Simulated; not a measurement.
## Dielectric function and optical constants of KF (Carobbiite)

Wanted: where KF (Carobbiite) starts to absorb, how strongly, and its refractive index.

Main program and level: unnamed code; DFT, PBE, plane-wave PAW, default files, scalar-relativistic, independent-particle optical response without local fields.

This is a report of a sequence of runs, with the program logs left out and the cost of each run kept.

### Step 1. Set-up

It takes space group Fm-3m (No. 225, cubic). The conventional cell has a = 5.344 Å, b = 5.344 Å, c = 5.344 Å, α = 90.00°, β = 90.00°, γ = 90.00°. K has 6 F at 2.67 Å nearest. F has 6 K at 2.67 Å nearest. Farther neighbours, and contacts between anions beyond the nearest, are not listed.

### Step 2. Ground state and bands

The self-consistent density comes first; it also tells whether there is a gap, which decides the occupations and the need for a Drude term.

This step: DFT, PBE, plane-wave PAW, default files, scalar-relativistic, ground state.

Contents of input.yaml:

```yaml
crystal:
  lattice:
    - [0.0, 2.67185, 2.67185]
    - [2.67185, 0.0, 2.67185]
    - [2.67185, 2.67185, 0.0]
  atoms:
    - { symbol: K, position: [0.0, 0.0, 0.0] }
    - { symbol: F, position: [0.5, 0.5, 0.5] }
kpoints:
  mp_grid: { grid: [7, 7, 7] }
  band_path:
    path:
      - [[0.0, 0.0, 0.0], [0.5, 0.0, 0.5], [0.5, 0.25, 0.75], [0.375, 0.375, 0.75], [0.0, 0.0, 0.0], [0.5, 0.5, 0.5], [0.625, 0.25, 0.625], [0.5, 0.25, 0.75], [0.5, 0.5, 0.5], [0.375, 0.375, 0.75]]
      - [[0.625, 0.25, 0.625], [0.5, 0.0, 0.5]]
    npoints: 6
scf:
  occupations: { method: fermi_dirac, width: 0.05 }
  n_extra_bands: 6
hamiltonian:
  xc: pbe
  pseudopotentials: { kind: paw }
output:
  forces: true
  stress: true
  populations: true
  write_bands: true
  write_density: true
  write_potential: true
  elf: true
  volumetric_format: npy
```

Launch:

```sh
$ dft run input.yaml --threads 4 --pin off --max-ram 8192MiB --backend cpu --events-out ev --progress --plain --runs-dir out
```

It took 0.99 s on 4 threads of Arm Neoverse V2, shared host; peak memory 0.28 GiB.

Read-outs:

* free energy: -2348.7960 eV
* Fermi energy: 4.650 eV
* gap by band count: 6.182 eV
* electrons: 16
* symmetry operations: 48
* pressure: 1.380 GPa
* gap on the k-mesh: 6.182 eV
* volume: 38.15 Å³
* gap on the path: 6.182 eV
* least direct gap on the path: 6.182 eV

There is a gap, 6.18 eV on the path, so no carriers' term is needed. The cell is left with a pressure of 1.4 GPa, as it stands unrelaxed at this level.

The electronic bands at the labelled points (eV, zero at the Fermi level; v1 is the highest filled band, c1 the lowest empty one):

```csv
point,v3,v2,v1,c1,c2,c3,c4
Γ,-3.19,-3.19,-3.19,2.99,7.49,7.49,7.49
halfway,-3.67,-3.24,-3.24,4.80,5.99,8.92,8.92
X,-3.40,-3.25,-3.25,5.03,7.12,8.62,10.31
halfway,-3.42,-3.39,-3.28,5.45,7.53,7.86,10.29
W,-3.59,-3.35,-3.35,6.55,6.55,8.00,10.15
halfway,-3.56,-3.37,-3.36,5.99,7.20,7.93,10.23
K,-3.53,-3.38,-3.38,5.77,7.54,7.88,10.31
halfway,-3.73,-3.46,-3.27,5.04,6.64,8.43,8.52
Γ,-3.19,-3.19,-3.19,2.99,7.49,7.49,7.49
halfway,-3.62,-3.37,-3.37,4.50,6.90,8.20,8.20
L,-3.98,-3.54,-3.54,5.89,7.42,8.85,8.85
halfway,-3.80,-3.49,-3.46,6.12,7.04,8.57,9.28
U,-3.53,-3.38,-3.38,5.77,7.54,7.88,10.31
halfway,-3.56,-3.37,-3.36,5.99,7.20,7.93,10.23
W,-3.59,-3.35,-3.35,6.55,6.55,8.00,10.15
halfway,-3.76,-3.47,-3.44,6.22,6.91,8.47,9.47
L,-3.98,-3.54,-3.54,5.89,7.42,8.85,8.85
halfway,-3.80,-3.49,-3.46,6.12,7.04,8.57,9.28
K,-3.53,-3.38,-3.38,5.77,7.54,7.88,10.31
jump to U,-3.53,-3.38,-3.38,5.77,7.54,7.88,10.31
halfway,-3.40,-3.33,-3.29,5.24,7.35,8.22,10.32
X,-3.40,-3.25,-3.25,5.03,7.12,8.62,10.31
```

ELF in the ac plane of the conventional cell at fractional y = 0.000, with atoms of K and F within 0.2 Å of it. It is the smooth field of the valence electrons, not physical close to the nuclei.

Values, 15 rows by 15 columns, each cell a mean:
```
0.75 0.85 0.76 0.24 0.17 0.64 0.78 0.67 0.75 0.76 0.39 0.10 0.55 0.85 0.79
0.86 0.83 0.61 0.14 0.12 0.50 0.73 0.77 0.77 0.64 0.28 0.06 0.38 0.77 0.85
0.58 0.47 0.23 0.04 0.05 0.21 0.36 0.43 0.40 0.28 0.10 0.02 0.13 0.38 0.55
0.11 0.08 0.04 0.01 0.01 0.04 0.08 0.11 0.10 0.06 0.02 0.01 0.02 0.06 0.10
0.41 0.34 0.20 0.05 0.04 0.23 0.46 0.56 0.52 0.36 0.12 0.02 0.10 0.28 0.39
0.77 0.72 0.48 0.11 0.14 0.61 0.83 0.86 0.85 0.75 0.36 0.06 0.28 0.64 0.76
0.68 0.78 0.63 0.16 0.25 0.77 0.85 0.75 0.79 0.85 0.52 0.10 0.40 0.77 0.75
0.58 0.77 0.65 0.18 0.28 0.79 0.83 0.64 0.75 0.86 0.56 0.11 0.43 0.77 0.67
0.77 0.78 0.57 0.14 0.21 0.72 0.86 0.83 0.85 0.83 0.46 0.08 0.36 0.73 0.78
0.66 0.58 0.35 0.07 0.10 0.45 0.72 0.79 0.77 0.61 0.23 0.04 0.21 0.50 0.64
0.19 0.15 0.08 0.02 0.02 0.10 0.21 0.28 0.25 0.14 0.04 0.01 0.05 0.12 0.17
0.26 0.20 0.09 0.02 0.02 0.07 0.14 0.18 0.16 0.11 0.05 0.01 0.04 0.14 0.24
0.78 0.70 0.43 0.09 0.08 0.35 0.57 0.65 0.63 0.48 0.20 0.04 0.23 0.61 0.76
0.83 0.86 0.70 0.20 0.15 0.58 0.78 0.77 0.78 0.72 0.34 0.08 0.47 0.83 0.85
0.65 0.83 0.78 0.26 0.19 0.66 0.77 0.58 0.68 0.77 0.41 0.11 0.58 0.86 0.75
```

Valence density in the ac plane of the conventional cell at fractional y = 0.000, with atoms of K and F within 0.2 Å of it. It is the smooth field of the valence electrons, not physical close to the nuclei.

Values in e/Å³, 15 rows by 15 columns, each cell a mean:
```
 4  3  1  0  0  1  4  9  6  1  0  0  0  2  4
 2  1  0  0  0  0  1  2  2  1  0  0  0  1  2
 1  0  0  0  0  0  0  0  0  0  0  0  0  0  0
 0  0  0  0  0  0  0  0  0  0  0  0  0  0  0
 0  0  0  0  0  0  0  1  0  0  0  0  0  0  0
 2  1  0  0  0  0  1  2  2  1  0  0  0  1  1
 8  3  1  0  0  1  3  4  4  2  0  0  0  2  6
12  5  1  0  0  1  3  4  4  2  1  0  0  2  9
 5  2  0  0  0  1  2  3  3  1  0  0  0  1  4
 1  0  0  0  0  0  1  1  1  0  0  0  0  0  1
 0  0  0  0  0  0  0  0  0  0  0  0  0  0  0
 0  0  0  0  0  0  0  0  0  0  0  0  0  0  0
 1  1  0  0  0  0  0  1  1  0  0  0  0  0  1
 3  2  1  0  0  0  2  5  3  1  0  0  0  1  3
 4  3  1  0  0  1  5 12  8  2  0  0  1  2  4
```

### Step 3. Spectrum

With the density converged, the vertical transitions are summed over the zone.

This step: DFT, PBE, plane-wave PAW, default files, scalar-relativistic, independent-particle optical response without local fields.

input.yaml, the sections that differ from step 2:

```yaml
kpoints:
  mp_grid: { grid: [7, 7, 7] }
scf:
  occupations: { method: fixed }
output:
  optics:
    e_range: [0, 22]
    de: 0.05
    sigma: 0.1
    nscf_kmesh: { grid: [12, 12, 12] }
    bands: { spectra_wanted_up_to: 22 }
# crystal, hamiltonian: as in step 2
```

Run time: 3.2 s. Hardware: 4 threads; peak memory 0.62 GiB.

This step gave:

| Property | Result |
| --- | --- |
| electronic dielectric constant ε∞, mean of the axes | 2.105 |
| absorption onset, first axis (α over 10⁴ cm⁻¹, or the direct gap if that lies higher) | 6.181 eV |
| main peak of Im epsilon, first axis | 21.28 eV |
| least direct gap on the mesh | 6.181 eV |
| bands summed | 27 |
| spectra valid up to | 31.58 eV |
| program's estimate of the k-sum error in Im epsilon | 0.16 % |
| electrons in the f-sum | 9.302 |

The Im ε, any direction has structure finer than the step of the table below, so its rows give means over 0.5 eV. Peaks (eV: height): 10.40: 2.06, 11.80: 1.67, 13.55: 1.42, 15.05: 1.10, 18.80: 3.30, 21.30: 4.74.

The Im ε, any direction by photon energy; means over each step:

photon energy (eV), Im ε, any direction and a bar:
```
      5.5       0.00 
      6.0       0.02 
      6.5       0.27 ###
      7.0       0.41 ####
      7.5       0.49 #####
      8.0       0.56 ######
      8.5       0.87 #########
      9.0       1.14 ###########
      9.5       1.38 ##############
     10.0       1.61 ################
     10.5       1.67 #################
     11.0       0.50 #####
     11.5       1.22 ############
     12.0       1.25 ############
     12.5       0.79 ########
     13.0       1.01 ##########
     13.5       1.20 ############
     14.0       0.74 #######
     14.5       0.24 ##
     15.0       0.73 #######
     15.5       0.57 ######
     16.0       0.76 #######
     16.5       0.44 ####
     17.0       0.41 ####
     17.5       0.47 #####
     18.0       1.13 ###########
     18.5       2.49 #########################
     19.0       2.63 ##########################
     19.5       2.14 #####################
     20.0       0.98 ##########
     20.5       0.91 #########
     21.0       2.81 ############################
     21.5       3.03 ##############################
```

Re ε, any direction against photon energy:

```csv
photon energy (eV),"Re ε, any direction"
0.0,2.11
0.5,2.11
1.0,2.11
1.5,2.12
2.0,2.13
2.5,2.15
3.0,2.17
3.5,2.20
4.0,2.23
4.5,2.27
5.0,2.33
5.5,2.42
6.0,2.57
6.5,2.72
7.0,2.68
7.5,2.67
8.0,2.73
8.5,2.87
9.0,2.71
9.5,2.57
10.0,2.21
10.5,1.21
11.0,1.53
11.5,2.26
12.0,1.19
12.5,1.80
13.0,1.75
13.5,1.57
14.0,1.20
14.5,1.56
15.0,1.95
15.5,1.99
16.0,1.73
16.5,1.84
17.0,2.19
17.5,2.59
18.0,3.29
18.5,3.28
19.0,1.19
19.5,0.943
20.0,1.03
20.5,2.22
21.0,3.54
21.5,-0.209
22.0,1.05
```

The refractive index n and extinction k by photon energy:

| photon energy (eV) | n | k |
| --- | --- | --- |
| 0 | 1.45 | 0 |
| 1 | 1.45 | 0 |
| 2 | 1.46 | 0 |
| 3 | 1.47 | 0 |
| 4 | 1.49 | 0 |
| 5 | 1.53 | 0 |
| 6 | 1.60 | 1.1e-4 |
| 7 | 1.64 | 0.126 |
| 8 | 1.66 | 0.168 |
| 9 | 1.68 | 0.339 |
| 10 | 1.58 | 0.519 |
| 11 | 1.25 | 0.132 |
| 12 | 1.22 | 0.534 |
| 13 | 1.37 | 0.369 |
| 14 | 1.16 | 0.363 |
| 15 | 1.45 | 0.378 |
| 16 | 1.35 | 0.298 |
| 17 | 1.49 | 0.138 |
| 18 | 1.84 | 0.312 |
| 19 | 1.41 | 0.894 |
| 20 | 1.09 | 0.385 |
| 21 | 2.00 | 0.679 |
| 22 | 1.34 | 0.858 |

The reflectivity at normal incidence, any direction has structure finer than the step of the table below, so its rows give means over 1 eV. Peaks (eV: height): 10.4: 10.8, 11.8: 8.41, 13.6: 6.98, 15.0: 5.60, 18.8: 17.4, 21.4: 28.2.

Table of reflectivity at normal incidence, any direction by photon energy; means over each step:

photon energy (eV), reflectivity at normal incidence, any direction (%) and a bar from the least value:
```
        1        3.4 #
        2        3.5 #
        3        3.7 #
        4        3.9 ##
        5        4.4 ###
        6        5.5 ######
        7        6.1 #######
        8        6.8 ########
        9        8.0 ###########
       10        9.0 ##############
       11        4.8 ####
       12        5.7 ######
       13        4.9 ####
       14        3.0 
       15        3.3 #
       16        3.5 #
       17        4.2 ###
       18        9.7 ###############
       19       14.5 ##########################
       20        7.0 #########
       21       16.3 ##############################
```

Values under 1 per cm are given as 1. Absorption coefficient, any direction against photon energy:

```
photon energy (eV)  absorption coefficient, any direction (1/cm)
              0.00                                             1
              1.00                                             1
              2.00                                             1
              3.00                                             1
              4.00                                             1
              5.00                                             1
              6.00                                          68.3
              7.00                                         89441
              8.00                                         1.4e5
              9.00                                         3.1e5
             10.00                                         5.3e5
             11.00                                         1.5e5
             12.00                                         6.5e5
             13.00                                         4.9e5
             14.00                                         5.2e5
             15.00                                         5.8e5
             16.00                                         4.8e5
             17.00                                         2.4e5
             18.00                                         5.7e5
             19.00                                         1.7e6
             20.00                                         7.8e5
             21.00                                         1.4e6
             22.00                                         1.9e6
```

From ε follow the optical constants at some laser lines:

| wavelength (nm) | n | k | R (%) | 1/α |
| --- | --- | --- | --- | --- |
| 1550 | 1.45 | 0.000 | 3.4 | over 1 mm |
| 1064 | 1.45 | 0.000 | 3.4 | over 1 mm |
| 633 | 1.46 | 0.000 | 3.5 | over 1 mm |
| 532 | 1.46 | 0.000 | 3.5 | over 1 mm |
| 450 | 1.47 | 0.000 | 3.6 | over 1 mm |
| 365 | 1.48 | 0.000 | 3.7 | over 1 mm |
| 193 | 1.65 | 0.074 | 6.1 | 207 nm |

Rows near the edge hang on the gap, which this functional as a rule makes too small, and phonon-assisted absorption over an indirect gap is left out.

Through 1 µm of it, D65 light comes out colourless (x = 0.313, y = 0.329; 93 % transmitted).

The first strong peak, at 10.40 eV, fits the third-highest filled and the second-lowest empty band, which run nearly parallel at that distance over 43 % of K–Γ; the match rests on energies alone.

The f-sum over the summed bands holds 9.3 of the cell's 16 electrons outside the frozen cores, 10 of which lie in bands more than 12 eV below the Fermi level, whose transitions come at higher energies. Up to 22 eV the strength has a mean oscillator energy of 14.8 eV, and these transitions give 74 % of ε∞ − 1 along x; the rest comes from higher ones.

### Step 4. Static response with local fields

Perturbation theory gives the static response with local fields and the functional's kernel, and it needs no empty bands.

This step: DFT, PBE, plane-wave PAW, default files, scalar-relativistic, static field response by perturbation theory with local fields.

input.yaml, the sections that differ from step 3:

```yaml
dielectric: {}
# crystal, kpoints, scf, hamiltonian: as in step 3
# output: removed
```

Run time: 1.3 s. Hardware: 4 threads; peak memory 0.32 GiB.

Numbers from this step:

* electronic dielectric constant ε∞, mean of the axes: 1.986

ε∞ with local fields:

```
1.99 0.00 0.00
0.00 1.99 0.00
0.00 0.00 1.99
```

Diagonal elements. Born, by row:

```csv
atom,Z*xx (e),Z*yy (e),Z*zz (e)
K1,1.138,1.138,1.138
F2,-1.138,-1.138,-1.138
```

Mean Born charges are K +1.14 and F -1.14, against formal valences of +1 and -1. The largest lies a little above its ionic value.

### Step 5. What came out

```yaml
gap_on_the_path: 6.18 eV
least_direct_gap_on_the_path: 6.18 eV
electronic_dielectric_constant_eps_infinity_mean_of_the_axes_independent_particles: 2.11
absorption_onset_first_axis_alpha_over_1e4_cm_minus1_or_the_direct_gap_if_that_lies_higher: 6.18 eV
main_peak_of_im_epsilon_first_axis: 21.3 eV
electronic_dielectric_constant_eps_infinity_mean_of_the_axes_static_response_with_local_fields: 1.99
```

In words: At this level (PBE, independent particles) KF has ε∞ = 2.11 (1.99 with local fields) and n = 1.45 at 1550 nm; absorption sets in near 6.2 eV, and Im ε peaks at 21.3 eV. The gap on the path is direct, 6.18 eV. Absorption is strong from the direct gap on, 6.18 eV, in the ultraviolet, so the visible is passed. Im ε has its chief maxima at 10.40 eV (2.1), 18.78 eV (3.3), 19.39 eV (2.4) and 21.28 eV (4.8). The first strong peak, at 10.40 eV, fits the third-highest filled and the second-lowest empty band, which run nearly parallel at that distance over 43 % of K–Γ; the match rests on energies alone. Through 1 µm of it, D65 light comes out colourless (x = 0.313, y = 0.329; 93 % transmitted). With local fields and the functional's kernel the static response is 1.99 against 2.11 for independent particles (-6 %). In the base spectrum excitons and phonon-assisted transitions are missing, and so are local fields; PBE gaps are as a rule too small, which pulls the onset down and ε∞ up. In the base run ε includes the program's bounded estimate of what the bands above those summed add.

[Long decimals in the printed logs are rounded to 6 places.]

[Logs are printed without paths, hosts, clocks, repeated set-up lines and the standing remarks that a program may print on its own settings, such as how far it seeks lower states.]

[Hosts, paths, dates, database ids (printed as entryN), source tags and the programs' standing remarks are cut or masked in the printed files.]

[Where the starting crystal was built by hand or by swapping elements, it need not be the compound's stable phase.]

[The count of steps not shown may lack steps that the program refused or didn't finish.]
